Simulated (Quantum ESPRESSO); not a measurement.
# Iridium (Fm-3m): phonons and their coupling to the electrons, part 2 of 3

Wanted: the coupling constant λ of Iridium (Fm-3m) at ambient pressure.

Quantum ESPRESSO 7.5; DFT PBE, scalar-relativistic, plane waves, PseudoDojo norm-conserving pseudopotentials.

So far. Step 2 (A first look): No gap opens on this mesh, so smearing is kept; the start stands at 13 GPa. Step 4 (Ground state): The cell stands at -0.028 GPa, close enough for phonons. The relaxed cell has a = 3.869 Å (conventional setting).

The database entry behind the starting cell differs from later determinations by our own check (0.1 to 0.3 % short, probably kX units), so it need not match the best structure at ambient conditions.

## (7) Linear response on the mesh

Linear response treats each wavevector in the unit cell, with no supercell; the 4×4×4 mesh fixes the range of the force constants to be had. The change of the potential is kept for the electron-phonon matrix elements.

The input, ph.in:

```
phonons
 &inputph
    prefix='x',
    outdir='./tmp',
    fildyn='x.dyn',
    tr2_ph=1.0d-18,
    alpha_mix(1)=0.4,
    nmix_ph=8,
    ldisp=.true.,
    nq1=4,
    nq2=4,
    nq3=4,
    electron_phonon='interpolated',
    fildvscf='dvscf',
    el_ph_sigma=0.005,
    el_ph_nsigma=10,
 /
```

On the command line:

```console
$ OMP_NUM_THREADS=1 mpirun -n 4 ph.x -nk 4 -in ph.in > ph.out
```

Numbers of over 12 decimals in the logs are rounded to 6 here.

The log of the run:

```text
[banners, grids, parts of the stress and lines that vanish by symmetry left out]
[banner, memory and clock lines left out]
Program PHONON v.7.5

     ./tmp/x.save/

     IMPORTANT: XC functional enforced from input :
     Exchange-correlation= PBE
                           (   1   4   3   4   0   0   0)
     Any further DFT definition will be discarded
     Please, verify this is what you really want

     G-vector sticks info

     Reading collected, re-writing distributed wavefunctions in ./tmp/

     Dynamical matrices for ( 4, 4, 4)  uniform grid of q-points
     (   8 q-points):
       N         xq(1)         xq(2)         xq(3)
       1   0.000000000   0.000000000   0.000000000
       2   0.176776695   0.176776695  -0.176776695
[...]
Number and degeneracy of irreps per q-point
       N         xq(1)         xq(2)         xq(3)   N irreps
       1   0.000000000   0.000000000   0.000000000       1
        3
       2   0.176776695   0.176776695  -0.176776695       2
        1   2
[...]
1   2
[...]
1   2
[...]
No degeneracy
[...]
No degeneracy
       7  -0.707106781   0.000000000   0.000000000       2
        1   2
       8  -0.707106781   0.353553391   0.000000000       2
        1   2

     Saving dvscf to file. Distribute only q points, not irreducible representations.

     Calculation of q =    0.0000000   0.0000000   0.0000000

     phonons

     bravais-lattice index     =            0
     lattice parameter (alat)  =       5.1703  a.u.
     unit-cell volume          =      97.7308 (a.u.)^3
     number of atoms/cell      =            1
     number of atomic types    =            1
     kinetic-energy cut-off    =      68.0000  Ry
     charge density cut-off    =     272.0000  Ry
     convergence threshold     =      1.0E-18
     beta                      =       0.4000
     number of iterations used =            8
     Exchange-correlation= PBE
                           (   1   4   3   4   0   0   0)

     celldm(1)=    5.17030  celldm(2)=    0.00000  celldm(3)=    0.00000
     celldm(4)=    0.00000  celldm(5)=    0.00000  celldm(6)=    0.00000

     crystal axes: (cart. coord. in units of alat)
               a(1) = (  0.0000  0.7071  0.7071 )
               a(2) = (  0.7071  0.0000  0.7071 )
               a(3) = (  0.7071  0.7071  0.0000 )

     reciprocal axes: (cart. coord. in units 2 pi/alat)
               b(1) = ( -0.7071  0.7071  0.7071 )
               b(2) = (  0.7071 -0.7071  0.7071 )
               b(3) = (  0.7071  0.7071 -0.7071 )

     Atoms inside the unit cell:

     Cartesian axes

     site n.  atom      mass           positions (alat units)
        1  Ir    192.2170   tau(    1) = (    0.00000    0.00000    0.00000  )

     Computing dynamical matrix for
                    q = (   0.0000000   0.0000000   0.0000000 )

     49 Sym.Ops. (with q -> -q+G )

     G cutoff =  184.1790  (   7391 G-vectors)     FFT grid: ( 27, 27, 27)

     number of k points=   145  Marzari-Vanderbilt smearing, width (Ry)=  0.0200

     PseudoPot. # 1 for Ir read from file:
     ./pseudo/Ir.upf
     Pseudo is Norm-conserving + core correction, Zval = 17.0

     Mode symmetry, O_h (m-3m)  point group:

     Atomic displacements:
     There are    1 irreducible representations

     Representation     1      3 modes -  To be done

     Alpha used in Ewald sum =   2.7000

     Representation #   1 modes #   1   2   3

     Self-consistent Calculation
      iter #   1   av.it.:   8.4
      thresh= 1.000E-02 alpha_mix =  0.400 |ddv_scf|^2 =  1.242E-05
      iter #   2   av.it.:  11.0
      thresh= 3.524E-04 alpha_mix =  0.400 |ddv_scf|^2 =  1.360E-06
[...]
End of self-consistent calculation

     Convergence has been achieved

     Number of q in the star =    1
     List of q in the star:
[...]
Diagonalizing the dynamical matrix

     q = (    0.000000000   0.000000000   0.000000000 )

 **************************************************************************
     freq (    1) =       0.012257 [THz] =       0.408861 [cm-1]
     freq (    2) =       0.012257 [THz] =       0.408861 [cm-1]
     freq (    3) =       0.012257 [THz] =       0.408861 [cm-1]
 **************************************************************************

     Mode symmetry, O_h (m-3m)  point group:

     freq (   1-   3) =          0.4  [cm-1]   --> T_1u G_15  G_4- I
     Electron-phonon interaction  ...

     [... narrower broadenings left out ...]
     Gaussian Broadening:   0.020 Ry, ngauss=   0
     DOS =  6.487375 states/spin/Ry/Unit Cell at Ef= 25.136158 eV
     lambda(    1)=  0.0000   gamma=    0.01 GHz
     lambda(    2)=  0.0000   gamma=    0.01 GHz
     lambda(    3)=  0.0000   gamma=    0.01 GHz
     [... wider broadenings left out ...]

     Number of q in the star =    1
     List of q in the star:
[...]
Calculation of q =    0.1767767   0.1767767  -0.1767767
     [... set-up and bands at k+q left out ...]

     Mode symmetry, C_3v (3m)   point group:

     Atomic displacements:
     There are    2 irreducible representations

     Representation     1      1 modes -  To be done

[...]
Message from routine init_vloc:
     Interpolation table for Vloc re-allocated

     Alpha used in Ewald sum =   2.7000

     Representation #   1 mode #   1

     Self-consistent Calculation

[...]
[... iterations left out ...]
[...]
End of self-consistent calculation

     Convergence has been achieved

     Representation #   2 modes #   2   3

[...]
[... iterations left out ...]
[...]
Convergence has been achieved

[...]
Diagonalizing the dynamical matrix

     q = (    0.176776695   0.176776695  -0.176776695 )

[...]
freq (    1) =       2.426427 [THz] =      80.936890 [cm-1]
     freq (    2) =       2.426427 [THz] =      80.936890 [cm-1]
     freq (    3) =       4.732076 [THz] =     157.845048 [cm-1]
[...]
Mode symmetry, C_3v (3m)   point group:

     freq (   1-   2) =         80.9  [cm-1]   --> E    L_3
     freq (   3-   3) =        157.8  [cm-1]   --> A_1  L_1
     Electron-phonon interaction  ...

     [... narrower broadenings left out ...]
     Gaussian Broadening:   0.020 Ry, ngauss=   0
     DOS =  6.487375 states/spin/Ry/Unit Cell at Ef= 25.136158 eV
     lambda(    1)=  0.1743   gamma=    6.36 GHz
     lambda(    2)=  0.1787   gamma=    6.52 GHz
     lambda(    3)=  0.0773   gamma=   10.72 GHz
     [... wider broadenings left out ...]

[...]
[... set-up and bands at k+q left out ...]

     Mode symmetry, D_3d (-3m)  point group:

[...]
Representation #   1 mode #   1

[...]
Convergence has been achieved

     Representation #   2 modes #   2   3

[...]
Convergence has been achieved

[...]
q = (   -0.353553391  -0.353553391   0.353553391 )

[...]
freq (    1) =       3.175513 [THz] =     105.923728 [cm-1]
     freq (    2) =       3.175513 [THz] =     105.923728 [cm-1]
     freq (    3) =       5.653807 [THz] =     188.590709 [cm-1]
[...]
Mode symmetry, D_3d (-3m)  point group:

     freq (   1-   2) =        105.9  [cm-1]   --> E_u  L_3'
     freq (   3-   3) =        188.6  [cm-1]   --> A_2u L_2'
[...]
lambda(    1)=  0.1685   gamma=   10.52 GHz
     lambda(    2)=  0.1721   gamma=   10.75 GHz
     lambda(    3)=  0.0858   gamma=   16.99 GHz
[...]
Mode symmetry, C_4v (4mm)  point group:

[...]
Convergence has been achieved

     Representation #   2 modes #   2   3

[...]
Convergence has been achieved

[...]
q = (    0.353553391   0.000000000   0.000000000 )

[...]
freq (    1) =       3.205382 [THz] =     106.920042 [cm-1]
     freq (    2) =       3.205382 [THz] =     106.920042 [cm-1]
     freq (    3) =       5.180143 [THz] =     172.790987 [cm-1]
[...]
Mode symmetry, C_4v (4mm)  point group:

     freq (   1-   2) =        106.9  [cm-1]   --> E    G_5 D_5
     freq (   3-   3) =        172.8  [cm-1]   --> A_1  G_1 D_1
[...]
lambda(    1)=  0.1276   gamma=    8.12 GHz
     lambda(    2)=  0.1282   gamma=    8.16 GHz
     lambda(    3)=  0.0325   gamma=    5.41 GHz
[...]
Mode symmetry, C_s (m)     point group:

[...]
Convergence has been achieved

[...]
Convergence has been achieved

[...]
Convergence has been achieved

[...]
q = (   -0.176776695  -0.530330086   0.530330086 )

[...]
freq (    1) =       3.834480 [THz] =     127.904473 [cm-1]
     freq (    2) =       4.124079 [THz] =     137.564473 [cm-1]
     freq (    3) =       5.186761 [THz] =     173.011722 [cm-1]
[...]
Mode symmetry, C_s (m)     point group:

     freq (   1-   1) =        127.9  [cm-1]   --> A''
     freq (   2-   2) =        137.6  [cm-1]   --> A'
     freq (   3-   3) =        173.0  [cm-1]   --> A'
[...]
lambda(    1)=  0.1515   gamma=   13.80 GHz
     lambda(    2)=  0.2288   gamma=   24.11 GHz
     lambda(    3)=  0.1443   gamma=   24.05 GHz
[...]
Mode symmetry, C_2v (mm2)  point group:

[...]
Convergence has been achieved

[...]
Convergence has been achieved

[...]
Convergence has been achieved

[...]
q = (    0.000000000  -0.353553391   0.353553391 )

[...]
freq (    1) =       3.543950 [THz] =     118.213459 [cm-1]
     freq (    2) =       3.816223 [THz] =     127.295498 [cm-1]
     freq (    3) =       5.285969 [THz] =     176.320949 [cm-1]
[...]
Mode symmetry, C_2v (mm2)  point group:

     freq (   1-   1) =        118.2  [cm-1]   --> B_1  D_3  S_3
     freq (   2-   2) =        127.3  [cm-1]   --> B_2  D_4  S_4
     freq (   3-   3) =        176.3  [cm-1]   --> A_1  D_1  S_1
[...]
lambda(    1)=  0.1482   gamma=   11.53 GHz
     lambda(    2)=  0.2425   gamma=   21.88 GHz
     lambda(    3)=  0.1167   gamma=   20.21 GHz
[...]
Calculation of q =   -0.7071068   0.0000000   0.0000000
     [... set-up and bands at k+q left out ...]

     Mode symmetry, D_4h(4/mmm) point group:

     Atomic displacements:
     There are    2 irreducible representations

[...]
Alpha used in Ewald sum =   2.7000

     Representation #   1 mode #   1

[...]
Convergence has been achieved

     Representation #   2 modes #   2   3

[...]
Convergence has been achieved

[...]
Diagonalizing the dynamical matrix

     q = (   -0.707106781   0.000000000   0.000000000 )

[...]
freq (    1) =       4.233444 [THz] =     141.212498 [cm-1]
     freq (    2) =       4.233444 [THz] =     141.212498 [cm-1]
     freq (    3) =       5.243380 [THz] =     174.900346 [cm-1]
[...]
Mode symmetry, D_4h(4/mmm) point group:

     freq (   1-   2) =        141.2  [cm-1]   --> E_u  X_5' M_5'
     freq (   3-   3) =        174.9  [cm-1]   --> A_2u X_4' M_4'
     Electron-phonon interaction  ...

     [... narrower broadenings left out ...]
     Gaussian Broadening:   0.020 Ry, ngauss=   0
     DOS =  6.487375 states/spin/Ry/Unit Cell at Ef= 25.136158 eV
     lambda(    1)=  0.1508   gamma=   16.74 GHz
     lambda(    2)=  0.1506   gamma=   16.73 GHz
     lambda(    3)=  0.1781   gamma=   30.33 GHz
     [... wider broadenings left out ...]

[...]
Calculation of q =   -0.7071068   0.3535534   0.0000000
     [... set-up and bands at k+q left out ...]

     Mode symmetry, D_2d (-42m) point group:

     Atomic displacements:
     There are    2 irreducible representations

     Representation     1      1 modes -  To be done

     Representation     2      2 modes -  To be done

     Alpha used in Ewald sum =   2.7000

     Representation #   1 mode #   1

     Self-consistent Calculation

[...]
[... iterations left out ...]
[...]
End of self-consistent calculation

     Convergence has been achieved

     Representation #   2 modes #   2   3

     Self-consistent Calculation

      iter #   1   av.it.:   9.6
      thresh= 1.000E-02 alpha_mix =  0.400 |ddv_scf|^2 =  2.585E-04

      [... iterations left out ...]
      iter #  10   av.it.:  12.4
      thresh= 7.432E-10 alpha_mix =  0.400 |ddv_scf|^2 =  3.128E-19

     End of self-consistent calculation

     Convergence has been achieved

     Number of q in the star =    6
     List of q in the star:
[...]
Diagonalizing the dynamical matrix

     q = (   -0.707106781   0.353553391   0.000000000 )

 **************************************************************************
     freq (    1) =       4.457960 [THz] =     148.701537 [cm-1]
     freq (    2) =       4.552830 [THz] =     151.866061 [cm-1]
     freq (    3) =       4.552830 [THz] =     151.866061 [cm-1]
 **************************************************************************

     Mode symmetry, D_2d (-42m) point group:

     freq (   1-   1) =        148.7  [cm-1]   --> B_2  X_3  W_2
     freq (   2-   3) =        151.9  [cm-1]   --> E    X_5  W_3
     Electron-phonon interaction  ...

     [... narrower broadenings left out ...]
     Gaussian Broadening:   0.020 Ry, ngauss=   0
     DOS =  6.487375 states/spin/Ry/Unit Cell at Ef= 25.136158 eV
     lambda(    1)=  0.1544   gamma=   19.00 GHz
     lambda(    2)=  0.2134   gamma=   27.40 GHz
     lambda(    3)=  0.2131   gamma=   27.37 GHz
     [... wider broadenings left out ...]

     Number of q in the star =    6
     List of q in the star:
[...]
5   0.353553391   0.000000000  -0.707106781
          6  -0.353553391   0.000000000   0.707106781


[key lines of the parts left out:]
the Fermi energy is    25.1735 ev
```

The job ended after 57 min (4 MPI ranks of Arm Neoverse V2, shared host; 3.8 h of CPU time).

This step gave:

```yaml
largest_acoustic_frequency_at_the_zone_centre_before_the_sum_rule: 0.41 cm⁻¹
lowest_mode_on_the_q_mesh_acoustic_ones_at_the_zone_centre_apart: 80.94 cm⁻¹
```

Frequencies (cm⁻¹) at each irreducible wavevector; negative means imaginary. Frequencies by wavevector:

| q (fractions) | star | mode 1 | mode 2 | mode 3 |
| --- | --- | --- | --- | --- |
| 0 0 0 | 1 | 0.41 | 0.41 | 0.41 |
| 0 0 0.25 | 8 | 80.94 | 80.94 | 157.8 |
| 0 0 -0.5 | 4 | 105.9 | 105.9 | 188.6 |
| 0 0.25 0.25 | 6 | 106.9 | 106.9 | 172.8 |
| 0 0.25 -0.5 | 24 | 127.9 | 137.6 | 173 |
| 0 0.25 -0.25 | 12 | 118.2 | 127.3 | 176.3 |
| 0 -0.5 -0.5 | 3 | 141.2 | 141.2 | 174.9 |
| 0.25 -0.5 -0.25 | 6 | 148.7 | 151.9 | 151.9 |

Couplings of single modes at a Gaussian broadening of 0.02 Ry, as ph.x prints them; it sets λ to zero for modes under 20 cm⁻¹. Mode couplings:

| q (fractions) | mode | frequency (cm⁻¹) | λ | linewidth γ (GHz) |
| --- | --- | --- | --- | --- |
| 0 0 0.25 | 1 | 80.94 | 0.1743 | 6.36 |
| 0 0 0.25 | 2 | 80.94 | 0.1787 | 6.52 |
| 0 0 0.25 | 3 | 157.8 | 0.0773 | 10.72 |
| 0 0 -0.5 | 1 | 105.9 | 0.1685 | 10.52 |
| 0 0 -0.5 | 2 | 105.9 | 0.1721 | 10.75 |
| 0 0 -0.5 | 3 | 188.6 | 0.0858 | 16.99 |
| 0 0.25 0.25 | 1 | 106.9 | 0.1276 | 8.12 |
| 0 0.25 0.25 | 2 | 106.9 | 0.1282 | 8.16 |
| 0 0.25 0.25 | 3 | 172.8 | 0.0325 | 5.41 |
| 0 0.25 -0.5 | 1 | 127.9 | 0.1515 | 13.8 |
| 0 0.25 -0.5 | 2 | 137.6 | 0.2288 | 24.11 |
| 0 0.25 -0.5 | 3 | 173 | 0.1443 | 24.05 |
| 0 0.25 -0.25 | 1 | 118.2 | 0.1482 | 11.53 |
| 0 0.25 -0.25 | 2 | 127.3 | 0.2425 | 21.88 |
| 0 0.25 -0.25 | 3 | 176.3 | 0.1167 | 20.21 |
| 0 -0.5 -0.5 | 1 | 141.2 | 0.1508 | 16.74 |
| 0 -0.5 -0.5 | 2 | 141.2 | 0.1506 | 16.73 |
| 0 -0.5 -0.5 | 3 | 174.9 | 0.1781 | 30.33 |
| 0.25 -0.5 -0.25 | 1 | 148.7 | 0.1544 | 19 |
| 0.25 -0.5 -0.25 | 2 | 151.9 | 0.2134 | 27.4 |
| 0.25 -0.5 -0.25 | 3 | 151.9 | 0.2131 | 27.37 |

The acoustic modes at Γ come out as far as 0.4 cm⁻¹ from zero, where they should vanish, a small numerical error.

## (8) Fourier transform to real space

The dynamical matrices of the mesh are Fourier-transformed to force constants in real space.

The input, q2r.in:

```
 &input
    fildyn='x.dyn',
    zasr='crystal',
    flfrc='x.fc',
    la2F=.true.,
 /
```

On the command line:

```console
$ q2r.x < q2r.in > q2r.out
```

The log of the run:

```text
[banners, grids, parts of the stress and lines that vanish by symmetry left out]
[banner, memory and clock lines left out]
Program Q2R v.7.5

  reading grid info from file x.dyn0

  reading force constants from file x.dyn1
  Dielectric Tensor not found
  nqs=            1
 q=   0.00000000  0.00000000  0.00000000
  reading force constants from file x.dyn2
  nqs=            8
 q=   0.17677670  0.17677670 -0.17677670
[...]
reading force constants from file x.dyn7
  nqs=            3
[...]
reading force constants from file x.dyn8
  nqs=            6
[...]
q=   0.35355339 -0.00000000 -0.70710678
 q=  -0.35355339 -0.00000000  0.70710678

      q-space grid ok, #points =   64

      fft-check success (sum of imaginary terms < 10^-12)

   Preparing gamma for a2F

 Broadening =      0.005
      q-space grid ok, #points =   64

      fft-check success (sum of imaginary terms < 10^-12)

 Broadening =      0.010
[...]
Broadening =      0.045
      q-space grid ok, #points =   64

      fft-check success (sum of imaginary terms < 10^-12)

 Broadening =      0.050
      q-space grid ok, #points =   64

      fft-check success (sum of imaginary terms < 10^-12)
```

It took 0.47 s on 1 thread.

## (9) Interpolated phonon bands

From the force constants any wavevector is cheap; points of the mesh come back as solved, but for the sum rule and, in polar crystals, the LO-TO term at Γ; the rest is interpolation.

The input, matdyn.in:

```
 &input
    asr='crystal',
    flfrc='x.fc',
    flfrq='x.freq',
    flvec='x.modes',
    q_in_band_form=.true.,
    q_in_cryst_coord=.true.,
 /
8
  0.0000000   0.0000000   0.0000000  12  ! GAMMA
  0.5000000   0.0000000   0.5000000  12  ! X
  0.6250000   0.2500000   0.6250000   1  ! U
  0.3750000   0.3750000   0.7500000  12  ! K
  0.0000000   0.0000000   0.0000000  12  ! GAMMA
  0.5000000   0.5000000   0.5000000  12  ! L
  0.5000000   0.2500000   0.7500000  12  ! W
  0.5000000   0.0000000   0.5000000   1  ! X
```

On the command line:

```console
$ matdyn.x -in matdyn.in > matdyn.out
```

The log of the run:

```text
[banner, memory and clock lines left out]
Program MATDYN v.7.5

 mass for atomic type   1 not given; uses mass from file x.fc
 Norm of the difference between old and new effective charges:    0.000000

 Norm of the difference between old and new force-constants:   5.2611e-07

     Message from routine matdyn:
     Z* not found in file x.fc, TO-LO splitting at q=0 will be absent!
     Message from routine matdyn:
     Z* not found in file x.fc, TO-LO splitting at q=0 will be absent!

Note: The following floating-point exceptions are signalling: IEEE_UNDERFLOW_FLAG
```

Wall time 0.45 s (1 thread).

Read from the output:

- lowest frequency on the path: 0 cm⁻¹
- mean frequency: 136.8 cm⁻¹
- Debye temperature (second moment): 260 K
- logarithmic mean frequency: 132.7 cm⁻¹

Matdyn.x, sum rule crystal. Phonon branches along the path, in cm⁻¹:

| point | branch 1 | branch 2 | branch 3 |
| --- | --- | --- | --- |
| Γ | 0 | 0 | 0 |
| halfway | 107 | 107 | 173 |
| X | 141 | 141 | 175 |
| halfway | 140 | 144 | 170 |
| U | 137 | 153 | 159 |
| jump to K | 137 | 153 | 159 |
| halfway | 99 | 105 | 171 |
| Γ | 0 | 0 | 0 |
| halfway | 81 | 81 | 158 |
| L | 106 | 106 | 189 |
| halfway | 126 | 135 | 172 |
| W | 149 | 152 | 152 |
| halfway | 142 | 145 | 167 |
| X | 141 | 141 | 175 |

The phonon branches as a text plot (rows in cm⁻¹):

```
    185 |       ***                            ******
    177 |          ****       **              *      *          *
    169 |      *       **   **  *            *        *       **
    161 |     *          ***     *          *          **   **
    153 |                ***                             ***
    145 |             ***   *                          *********
    138 |    *     ********* *    *        *          ***      **
    130 |        **         * *                      **
    122 |       *            **           *          *
    114 |                      *   *               **
    106 |   *  *               **               ****
     98 |                       *             **
     90 |     *                  *       *   *
     83 |                                   *
     75 |  * *                    * *      *
     67 |                               *
     59 |   *                      *      *
     51 |
     43 |                           ***  *
     35 | **                        *   *
     28 |
     20 | *                          **
     12 |
      4 |*                             *
         Γ           X  U|K            Γ         L        W     X
```

Lowest modes at the softest wavevector of the mesh; phase exp(i q.(R + tau)). Modes at q = (0.250, 0.000, 0.000):

| mode | frequency (cm⁻¹) |
| --- | --- |
| 1 | 80.9 |
| 2 | 80.9 |
| 3 | 157.8 |

Displacements in mode 2 (80.9 cm⁻¹), the largest set to 1, in the home cell:
```
Ir1 1.00 0.83 0.17
```

Displacements in mode 3 (157.8 cm⁻¹), the largest set to 1, in the home cell:
```
Ir1  1.00 -1.00 -1.00
```

Force constants by pair (phonopy on the run's constants); pairs near half the supercell's span include their periodic images. Pair force constants, by row:

| atom | neighbour | distance (Å) | third of the trace (eV/Å²) | along the pair's line (eV/Å²) |
| --- | --- | --- | --- | --- |
| Ir1 | itself | 0 | 13.89 | – |
| Ir1 | Ir | 2.736 | -0.7743 | -2.662 |
| Ir1 | Ir | 3.869 | -0.0875 | -0.9748 |
| Ir1 | Ir | 4.739 | -0.1452 | -0.4092 |
| Ir1 | Ir | 5.472 | -0.1603 | -0.4034 |
| Ir1 | Ir | 6.118 | 0.0268 | 0.0485 |
| Ir1 | Ir | 6.702 | -0.0411 | -0.0411 |

Harmonic mean-square displacement, third of the trace. Mean-square displacements:

| T (K) | Ir1 U_eq (Å²) |
| --- | --- |
| 0 | 6.90e-4 |
| 100 | 0.00105 |
| 300 | 0.00263 |
| 600 | 0.00515 |

Mode patterns, pair constants, displacements and means over the zone were worked out by phonopy from the force constants of q2r.x.

All branches are real along the path.

[end of part 2 of 3]

[Host names and launcher messages were left out of these logs when they were recorded.]

[Logs are printed without paths, hosts, clocks, repeated set-up lines and the standing remarks that a program may print on its own settings, such as how far it seeks lower states.]

[Hosts, paths, dates, database ids (printed as entryN), source tags and the programs' standing remarks are cut or masked in the printed files.]
